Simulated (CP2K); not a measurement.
**Near-edge X-ray absorption of 3-ethynylthiophene by TDDFT**

Wanted: line positions and strengths at the C K edge of 3-ethynylthiophene.

Calculated with CP2K 2026.2; linear-response TDDFT with core-valence separation, all-electron GAPW.

## 1. Starting point

Bond lengths: C1–C2 1.201 Å, C2–C3 1.429 Å, C3–C4 1.424 Å, C4–C5 1.378 Å, C5–S6 1.712 Å, C3–C7 1.377 Å, S6–C7 1.713 Å, C1–H8 1.065 Å, C4–H9 1.083 Å, C5–H10 1.081 Å, C7–H11 1.081 Å. Angles: C1–C2–C3 179.9°, C2–C1–H8 180.0°, C2–C3–C4 124.9°, C2–C3–C7 123.0°, C4–C3–C7 112.1°, C3–C4–C5 112.0°, C3–C4–H9 124.7°, C5–C4–H9 123.2°, C4–C5–S6 112.0°, C4–C5–H10 127.8°, S6–C5–H10 120.1°, C5–S6–C7 91.8°, C3–C7–S6 112.0°, C3–C7–H11 128.0°.

## 2. Geometry

The start structure is a rough guess, built from the bonding pattern.

Input file run.inp:

```
&GLOBAL
  PROJECT mol
  RUN_TYPE GEO_OPT
  PRINT_LEVEL LOW
  PREFERRED_DIAG_LIBRARY SCALAPACK
&END GLOBAL
&MOTION
  &GEO_OPT
    OPTIMIZER BFGS
    MAX_ITER 60
    MAX_FORCE 6.0E-4
    MAX_DR 6.0E-3
    RMS_DR 3.0E-3
  &END GEO_OPT
&END MOTION
&FORCE_EVAL
  &DFT
    BASIS_SET_FILE_NAME BASIS_MOLOPT_UZH
    POTENTIAL_FILE_NAME POTENTIAL_UZH
    CHARGE 0
    &MGRID
      CUTOFF 320
      REL_CUTOFF 40
    &END MGRID
    &SCF
      EPS_SCF 1.0E-6
      MAX_SCF 60
    &END SCF
    &XC
      &XC_FUNCTIONAL PBE
      &END XC_FUNCTIONAL
    &END XC
  &END DFT
  &SUBSYS
    &CELL
      ABC 13 13 13
      PERIODIC XYZ
    &END CELL
    &TOPOLOGY
      &CENTER_COORDINATES
      &END CENTER_COORDINATES
    &END TOPOLOGY
    &COORD
      C     2.166100    1.121000   -1.448300
      C     1.256700    0.691600   -0.792600
      C     0.173800    0.179100   -0.013300
      C    -0.603200   -0.965600   -0.351100
      C    -1.579500   -1.223400    0.587300
      S    -1.555600   -0.087800    1.868100
      C    -0.236700    0.753100    1.169200
      H     2.972800    1.501900   -2.029800
      H    -0.456600   -1.571900   -1.236600
      H    -2.306900   -2.023600    0.584400
      H     0.169100    1.625600    1.662700
    &END COORD
    &KIND C
      BASIS_SET TZV2P-MOLOPT-PBE-GTH-q4
      POTENTIAL GTH-PBE-q4
    &END KIND
    &KIND S
      BASIS_SET TZV2P-MOLOPT-PBE-GTH-q6
      POTENTIAL GTH-PBE-q6
    &END KIND
    &KIND H
      BASIS_SET TZV2P-MOLOPT-PBE-GTH-q1
      POTENTIAL GTH-PBE-q1
    &END KIND
  &END SUBSYS
&END FORCE_EVAL
```

Run with:

```
$ OMP_NUM_THREADS=2 cp2k.psmp -i run.inp -o run.out
```

Numbers of over 12 decimals in the logs are rounded to 6 here.

What it wrote:

```text
 [... set-up and first SCF ...]
    22 DIIS/Diag.  0.12E-05    2.4     0.00000080       -46.6181413301 -2.77E-13
  *** SCF run converged in    22 steps ***
  Electronic density on regular grids:        -34.0000000000        0.0000000000
  Core density on regular grids:               33.9999999971       -0.0000000029
  Total charge density on r-space grids:       -0.0000000029
  Total charge density g-space grids:          -0.0000000029
  Overlap energy of the core charge distribution:               1.79166e-05
[...]
Total charge density on r-space grids:       -0.0000000028
  Total charge density g-space grids:          -0.0000000028
  Overlap energy of the core charge distribution:               1.37311e-05
  Self energy of the core charge distribution:               -109.788448
  Core Hamiltonian energy:                                     32.151053
  Hartree energy:                                              45.012905
  Exchange-correlation energy:                                -13.994494
  Total energy:                                               -46.618970
 ENERGY| Total FORCE_EVAL ( QS ) energy [hartree]            -46.618970
```

The job ended after 3.4 min (2 threads of Arm Neoverse N1, shared host; peak memory 1.2 GiB; 5.7 min of CPU time).

The optimisation converged. Bond lengths (Å): C1–C2 1.215, C2–C3 1.420, C3–C4 1.436, C3–C7 1.390, C4–C5 1.372, C5–S6 1.720, S6–C7 1.710, C–H 1.069 to 1.087.

## 3. C K edge, PBEh(45%), aug-cc-pVDZ

One atom of each bonding pattern is excited: C1 (bonded to C and H), C2 (bonded to 2 C), C3 (bonded to 3 C), C4 (bonded to 2 C and H), C5 (bonded to C, S and H) and C7 (bonded to C, S and H).

Input file run.inp:

```
&GLOBAL
  PROJECT mol
  RUN_TYPE ENERGY
  PRINT_LEVEL LOW
  PREFERRED_DIAG_LIBRARY SCALAPACK
&END GLOBAL
&FORCE_EVAL
  &DFT
    BASIS_SET_FILE_NAME EMSL_BASIS_SETS
    POTENTIAL_FILE_NAME POTENTIAL
    AUTO_BASIS RI_XAS MEDIUM
    CHARGE 0
    &MGRID
      CUTOFF 300
      REL_CUTOFF 50
      NGRIDS 5
    &END MGRID
    &QS
      METHOD GAPW
    &END QS
    &POISSON
      PERIODIC NONE
      PSOLVER WAVELET
    &END POISSON
    &SCF
      SCF_GUESS ATOMIC
      EPS_SCF 1.0E-07
      MAX_SCF 60
    &END SCF
    &XC
      &XC_FUNCTIONAL
        &HYB_GGA_XC_PBEH
          _BETA 0.45
        &END HYB_GGA_XC_PBEH
      &END XC_FUNCTIONAL
      &HF
        FRACTION 0.45
        &MEMORY
          MAX_MEMORY 4800
        &END MEMORY
      &END HF
    &END XC
    &XAS_TDP
      &DONOR_STATES
        DEFINE_EXCITED BY_INDEX
        ATOM_LIST 1 2 3 4 5 7
        STATE_TYPES 1s 1s 1s 1s 1s 1s
        N_SEARCH 11
        LOCALIZE
      &END DONOR_STATES
      TAMM_DANCOFF T
      N_EXCITED 30
      GRID C 150 200
      &KERNEL
        RI_REGION 3
        &XC_FUNCTIONAL
          &HYB_GGA_XC_PBEH
            _BETA 0.45
          &END HYB_GGA_XC_PBEH
        &END XC_FUNCTIONAL
        &EXACT_EXCHANGE
          FRACTION 0.45
        &END EXACT_EXCHANGE
      &END KERNEL
    &END XAS_TDP
    &LOCALIZE
    &END LOCALIZE
  &END DFT
  &SUBSYS
    &CELL
      ABC 14 14 14
      PERIODIC NONE
    &END CELL
    &TOPOLOGY
      &CENTER_COORDINATES
      &END CENTER_COORDINATES
    &END TOPOLOGY
    &COORD
      C     2.169808    1.122454   -1.456856
      C     1.248801    0.686993   -0.794132
      C     0.176414    0.183662   -0.010996
      C    -0.609270   -0.970057   -0.347066
      C    -1.582776   -1.232271    0.583616
      S    -1.556617   -0.090461    1.869040
      C    -0.241055    0.759030    1.182978
      H     2.981948    1.505402   -2.037811
      H    -0.446577   -1.566254   -1.241498
      H    -2.314795   -2.033960    0.583555
      H     0.174119    1.635461    1.669169
    &END COORD
    &KIND C
      BASIS_SET aug-cc-pVDZ
      POTENTIAL ALL
    &END KIND
    &KIND S
      BASIS_SET aug-cc-pVDZ
      POTENTIAL ALL
    &END KIND
    &KIND H
      BASIS_SET aug-cc-pVDZ
      POTENTIAL ALL
    &END KIND
  &END SUBSYS
&END FORCE_EVAL
```

What it wrote:

```text
[banner, memory and clock lines left out]
 [... set-up lines ...]
 [... banner ...]
 TOTAL NUMBERS AND MAXIMUM NUMBERS
  Total number of            - Atomic kinds:                                   3
                             - Atoms:                                         11
                             - Shell sets:                                    76
                             - Shells:                                        85
                             - Primitive Cartesian functions:                154
                             - Cartesian basis functions:                    215
                             - Spherical basis functions:                    201
  Maximum angular momentum of the orbital basis functions:                     2
 SCF PARAMETERS         Density guess:                                    ATOMIC
                        max_scf:                                              60
                        max_scf_history:                                       0
                        max_diis:                                              4
                        eps_scf:                                        1.00E-07
                        eps_scf_history:                                0.00E+00
                        eps_diis:                                       1.00E-01
                        eps_eigval:                                     1.00E-05
                        level_shift [a.u.]:                             0.000000
                        Mixing method:                           DIRECT_P_MIXING
                        No outer SCF
 Extrapolation method: initial_guess
 Number of electrons:                                                         56
 Number of occupied orbitals:                                                 28
 Number of molecular orbitals:                                                28
 Number of orbital functions:                                                201
 Number of independent orbital functions:                                    201
 SCF WAVEFUNCTION OPTIMIZATION
  Step     Update method      Time    Convergence         Total energy    Change
     1 P_Mix/Diag. 0.40E+00   30.6     5.24322436      -630.9113235363 -6.31E+02
     2 P_Mix/Diag. 0.40E+00    6.1     2.96467278      -629.8378781394  1.07E+00
     3 P_Mix/Diag. 0.40E+00    6.1     1.74037252      -629.3391692886  4.99E-01
     4 P_Mix/Diag. 0.40E+00    6.1     1.09173307      -629.0948649788  2.44E-01
     5 P_Mix/Diag. 0.40E+00    5.9     0.69124641      -628.9687146094  1.26E-01
     6 P_Mix/Diag. 0.40E+00    5.9     0.44381070      -628.9006137540  6.81E-02
     7 P_Mix/Diag. 0.40E+00    5.9     0.28657502      -628.8625807027  3.80E-02
     8 P_Mix/Diag. 0.40E+00    5.9     0.18586622      -628.8408197178  2.18E-02
     9 P_Mix/Diag. 0.40E+00    5.9     0.12091603      -628.8281623313  1.27E-02
    10 P_Mix/Diag. 0.40E+00    5.9     0.07886242      -628.8207196469  7.44E-03
    11 DIIS/Diag.  0.44E-03    6.0     0.06020756      -628.8163122826  4.41E-03
    12 DIIS/Diag.  0.27E-04    5.9     0.00017358      -628.8097950647  6.52E-03
    13 DIIS/Diag.  0.98E-05    5.9     0.00004909      -628.8097950695 -4.85E-09
    14 DIIS/Diag.  0.19E-04    5.9     0.00003361      -628.8097950698 -2.98E-10
    15 DIIS/Diag.  0.54E-05    5.9     0.00000343      -628.8097950701 -2.74E-10
    16 DIIS/Diag.  0.50E-06    5.9     0.00000177      -628.8097950701 -2.55E-11
    17 DIIS/Diag.  0.11E-06    6.0     0.00000037      -628.8097950701 -1.02E-12
    18 DIIS/Diag.  0.65E-07    6.1     0.00000013      -628.8097950701 -5.68E-13
    19 DIIS/Diag.  0.32E-07    6.0     0.00000005      -628.8097950701  1.25E-12
  *** SCF run converged in    19 steps ***
  Electronic density on regular grids:        -37.9110847866       18.0889152134
  Core density on regular grids:               56.0000000000       -0.0000000000
  Hard and soft densities (Lebedev):         -266.8319155306     -248.7430002202
  Total Rho_soft + Rho1_hard - Rho1_soft      -56.0000000970
  Total charge density (r-space):              -0.0000000970
  Total Rho_soft + Rho0_soft (g-space):         0.0000000127
  Overlap energy of the core charge distribution:               5.99012e-05
  Self energy of the core charge distribution:               -352.261868
  Core Hamiltonian energy:                                   -270.733707
  Hartree energy:                                             119.549346
  Exchange-correlation energy:                                -10.245861
  Hartree-Fock Exchange energy:                               -25.859749
  GAPW| Exc from hard and soft atomic rho1:                   -23.177647
  GAPW| local Eh = 1 center integrals:                        -66.080370
  Total energy:                                              -628.809795
  !===========================================================================!
  !                              XAS TDP                                      !
  !    Starting TDDFPT driven X-rays absorption spectroscopy calculations     !
  !===========================================================================!
  # Create and initialize the XAS_TDP environment
 LOCALIZE| The spread relative to a set of orbitals is computed
 LOCALIZE| Orbitals to be localized: Those with index between          1 and       11
[...]
# Diagonalize localized MOs wrt the KS matrix in the subspace of each excited
    atom for better donor state identification.
  # Assign the relevant subset of the   11  lowest energy MOs to excited atoms
                    Associated    Associated        Distance to   MO spread (Ang^2)
  Spin  MO index    atom index     atom kind    MO center (Ang)   -w_i ln(|z_ij|^2)
     1         2             7             C          3.316E-05           2.756E-02
     1         3             5             C          3.232E-05           2.756E-02
     1         4             3             C          4.830E-05           2.757E-02
     1         5             4             C          2.160E-05           2.757E-02
     1         6             2             C          1.081E-05           2.758E-02
     1         7             1             C          2.951E-05           2.758E-02
  # Integrating the xc kernel on the atomic grids ...
      Excited atom, natoms in RI_REGION:
                 1                    4
                 2                    8
                 3                    9
                 4                    8
                 5                    7
                 7                    7
  # Computing the RI 3-center Coulomb integrals ...
  # Computing the RI 3-center Exchange integrals for batch    1(/   3) of 2 atoms of kind: C
  # Start of calculations for donor state of type 1s for atom   4 of kind C
    The following localized MO(s) have been associated with the donor state(s)
    based on the overlap with the components of a minimal STO basis:
                                             Spin   MO index     overlap(sum)
                                                1          5          0.97233
    The next best overlap for spin 1 is 0.00000 for MO with index    1
    Mulliken population analysis retricted to the associated MO(s) yields:
                                                  Spin  MO index     charge
                                                     1         5      0.970
    Calculations done:
    First singlet XAS excitation energy (eV):                281.755191
  # Start of calculations for donor state of type 1s for atom   7 of kind C
    The following localized MO(s) have been associated with the donor state(s)
    based on the overlap with the components of a minimal STO basis:
                                             Spin   MO index     overlap(sum)
                                                1          2          0.97367
    The next best overlap for spin 1 is 0.00000 for MO with index    1
    Mulliken population analysis retricted to the associated MO(s) yields:
                                                  Spin  MO index     charge
                                                     1         2      0.972
    Calculations done:
    First singlet XAS excitation energy (eV):                281.609330
  # Computing the RI 3-center Exchange integrals for batch    2(/   3) of 2 atoms of kind: C
  # Start of calculations for donor state of type 1s for atom   3 of kind C
    The following localized MO(s) have been associated with the donor state(s)
    based on the overlap with the components of a minimal STO basis:
                                             Spin   MO index     overlap(sum)
                                                1          4          0.98291
    The next best overlap for spin 1 is 0.00000 for MO with index    1
    Mulliken population analysis retricted to the associated MO(s) yields:
                                                  Spin  MO index     charge
                                                     1         4      0.982
    Calculations done:
    First singlet XAS excitation energy (eV):                282.144149
  # Start of calculations for donor state of type 1s for atom   5 of kind C
    The following localized MO(s) have been associated with the donor state(s)
    based on the overlap with the components of a minimal STO basis:
                                             Spin   MO index     overlap(sum)
                                                1          3          0.98212
    The next best overlap for spin 1 is 0.00000 for MO with index    1
    Mulliken population analysis retricted to the associated MO(s) yields:
                                                  Spin  MO index     charge
                                                     1         3      0.981
    Calculations done:
    First singlet XAS excitation energy (eV):                281.915452
  # Computing the RI 3-center Exchange integrals for batch    3(/   3) of 2 atoms of kind: C
  # Start of calculations for donor state of type 1s for atom   1 of kind C
    The following localized MO(s) have been associated with the donor state(s)
    based on the overlap with the components of a minimal STO basis:
                                             Spin   MO index     overlap(sum)
                                                1          7          0.98409
    The next best overlap for spin 1 is 0.00000 for MO with index    1
    Mulliken population analysis retricted to the associated MO(s) yields:
                                                  Spin  MO index     charge
                                                     1         7      0.983
    Calculations done:
    First singlet XAS excitation energy (eV):                281.641027
  # Start of calculations for donor state of type 1s for atom   2 of kind C
    The following localized MO(s) have been associated with the donor state(s)
    based on the overlap with the components of a minimal STO basis:
                                             Spin   MO index     overlap(sum)
                                                1          6          0.98471
    The next best overlap for spin 1 is 0.00000 for MO with index    1
    Mulliken population analysis retricted to the associated MO(s) yields:
                                                  Spin  MO index     charge
                                                     1         6      0.984
    Calculations done:
    First singlet XAS excitation energy (eV):                281.930283
  !===========================================================================!
  !     End of TDDFPT driven X-rays absorption spectroscopy calculations      !
  !===========================================================================!
 ENERGY| Total FORCE_EVAL ( QS ) energy [hartree]           -628.809795
```

It took 3.3 min on 2 threads; peak memory 2.4 GiB; 5.7 min of CPU time.

201 basis functions. The leading line of an atom is its first one with 35 % of the strongest within 2.5 eV of its lowest line over the strength cut. The first lines with a strength over 0.0015, states within 0.01 eV together:

| atom | energy (eV) | states | strength, one atom |
| --- | --- | --- | --- |
| C1 (bonded to C and H) | 281.64 | 1 | 0.0420 |
|  | 282.05 | 1 | 0.0484 |
|  | 284.35 | 1 | 0.0053 |
|  | 284.97 | 1 | 0.0049 |
|  | 285.38 | 1 | 0.0024 |
|  | 285.88 | 1 | 0.0082 |
|  | 285.96 | 1 | 0.0025 |
| C2 (bonded to 2 C) | 281.93 | 1 | 0.0348 |
|  | 282.20 | 1 | 0.0513 |
|  | 284.38 | 1 | 0.0097 |
|  | 286.06 | 1 | 0.0116 |
|  | 286.53 | 1 | 0.0037 |
|  | 287.39 | 1 | 0.0019 |
|  | 287.89 | 1 | 0.0027 |
| C3 (bonded to 3 C) | 282.14 | 1 | 0.0389 |
|  | 284.54 | 1 | 0.0035 |
|  | 285.08 | 1 | 0.0037 |
|  | 286.41 | 2 | 0.0170 |
|  | 286.64 | 1 | 0.0029 |
|  | 286.82 | 1 | 0.0020 |
|  | 287.14 | 1 | 0.0025 |
| C4 (bonded to 2 C and H) | 281.75 | 1 | 0.0498 |
|  | 283.45 | 1 | 0.0042 |
|  | 284.63 | 1 | 0.0109 |
|  | 284.94 | 1 | 0.0074 |
|  | 285.63 | 1 | 0.0018 |
|  | 285.65 | 1 | 0.0032 |
|  | 286.19 | 1 | 0.0024 |
| C5 (bonded to C, S and H) | 281.92 | 1 | 0.0499 |
|  | 284.37 | 1 | 0.0320 |
|  | 285.06 | 1 | 0.0135 |
|  | 286.00 | 1 | 0.0044 |
|  | 286.21 | 1 | 0.0019 |
|  | 286.73 | 1 | 0.0024 |
|  | 287.66 | 1 | 0.0035 |
| C7 (bonded to C, S and H) | 281.61 | 1 | 0.0500 |
|  | 284.58 | 1 | 0.0290 |
|  | 285.32 | 1 | 0.0144 |
|  | 286.14 | 1 | 0.0056 |
|  | 286.25 | 1 | 0.0061 |
|  | 286.51 | 1 | 0.0042 |
|  | 286.65 | 1 | 0.0016 |

On this uncorrected scale the thresholds (GW2X ionisation energy less its shift, from the run below) lie at C1 286.1, C2 286.4, C3 287.0, C4 286.5, C5 287.0 and C7 287.1 eV; lines above them are discretised continuum.

Broadened with Gaussians of full width 0.5 eV, alike atoms added (oscillator strength per eV; rows of zeros left out):

| E (eV) | sum | C1 | C2 | C3 |
| --- | --- | --- | --- | --- |
| 281.00 | 0.003 | 0.001 | 0.000 | 0.000 |
| 281.25 | 0.044 | 0.015 | 0.000 | 0.000 |
| 281.50 | 0.218 | 0.066 | 0.009 | 0.001 |
| 281.75 | 0.408 | 0.102 | 0.056 | 0.013 |
| 282.00 | 0.439 | 0.107 | 0.122 | 0.058 |
| 282.25 | 0.274 | 0.060 | 0.115 | 0.064 |
| 282.50 | 0.069 | 0.010 | 0.038 | 0.018 |
| 282.75 | 0.005 | 0.000 | 0.004 | 0.001 |
| 283.00 | 0.001 | 0.000 | 0.000 | 0.000 |
| 283.25 | 0.005 | 0.000 | 0.000 | 0.000 |
| 283.50 | 0.008 | 0.000 | 0.000 | 0.000 |
| 283.75 | 0.004 | 0.000 | 0.000 | 0.000 |
| 284.00 | 0.022 | 0.003 | 0.004 | 0.000 |
| 284.25 | 0.099 | 0.009 | 0.015 | 0.003 |
| 284.50 | 0.152 | 0.009 | 0.015 | 0.007 |
| 284.75 | 0.109 | 0.009 | 0.004 | 0.006 |
| 285.00 | 0.081 | 0.012 | 0.001 | 0.007 |
| 285.25 | 0.065 | 0.008 | 0.001 | 0.006 |
| 285.50 | 0.046 | 0.009 | 0.003 | 0.004 |
| 285.75 | 0.052 | 0.018 | 0.010 | 0.003 |
| 286.00 | 0.085 | 0.020 | 0.023 | 0.008 |
| 286.25 | 0.100 | 0.009 | 0.021 | 0.027 |
| 286.50 | 0.085 | 0.005 | 0.012 | 0.035 |
| 286.75 | 0.057 | 0.007 | 0.006 | 0.019 |
| 287.00 | 0.044 | 0.010 | 0.002 | 0.010 |
| 287.25 | 0.046 | 0.009 | 0.004 | 0.007 |
| 287.50 | 0.046 | 0.006 | 0.005 | 0.004 |
| 287.75 | 0.070 | 0.005 | 0.007 | 0.006 |
| 288.00 | 0.096 | 0.003 | 0.010 | 0.020 |
| 288.25 | 0.080 | 0.004 | 0.016 | 0.027 |
| 288.50 | 0.057 | 0.005 | 0.015 | 0.018 |
| 288.75 | 0.042 | 0.003 | 0.009 | 0.015 |
| 289.00 | 0.041 | 0.002 | 0.009 | 0.015 |
| 289.25 | 0.055 | 0.004 | 0.017 | 0.016 |
| 289.50 | 0.050 | 0.006 | 0.016 | 0.011 |

(Continued in part 2 of 2.)

[Banner, clock and machine lines of the logs are left out without a mark of their own.]

[Logs are printed without paths, hosts, clocks, repeated set-up lines and the standing remarks that a program may print on its own settings, such as how far it seeks lower states.]

[Hosts, paths, dates, database ids (printed as entryN), source tags and the programs' standing remarks are cut or masked in the printed files.]
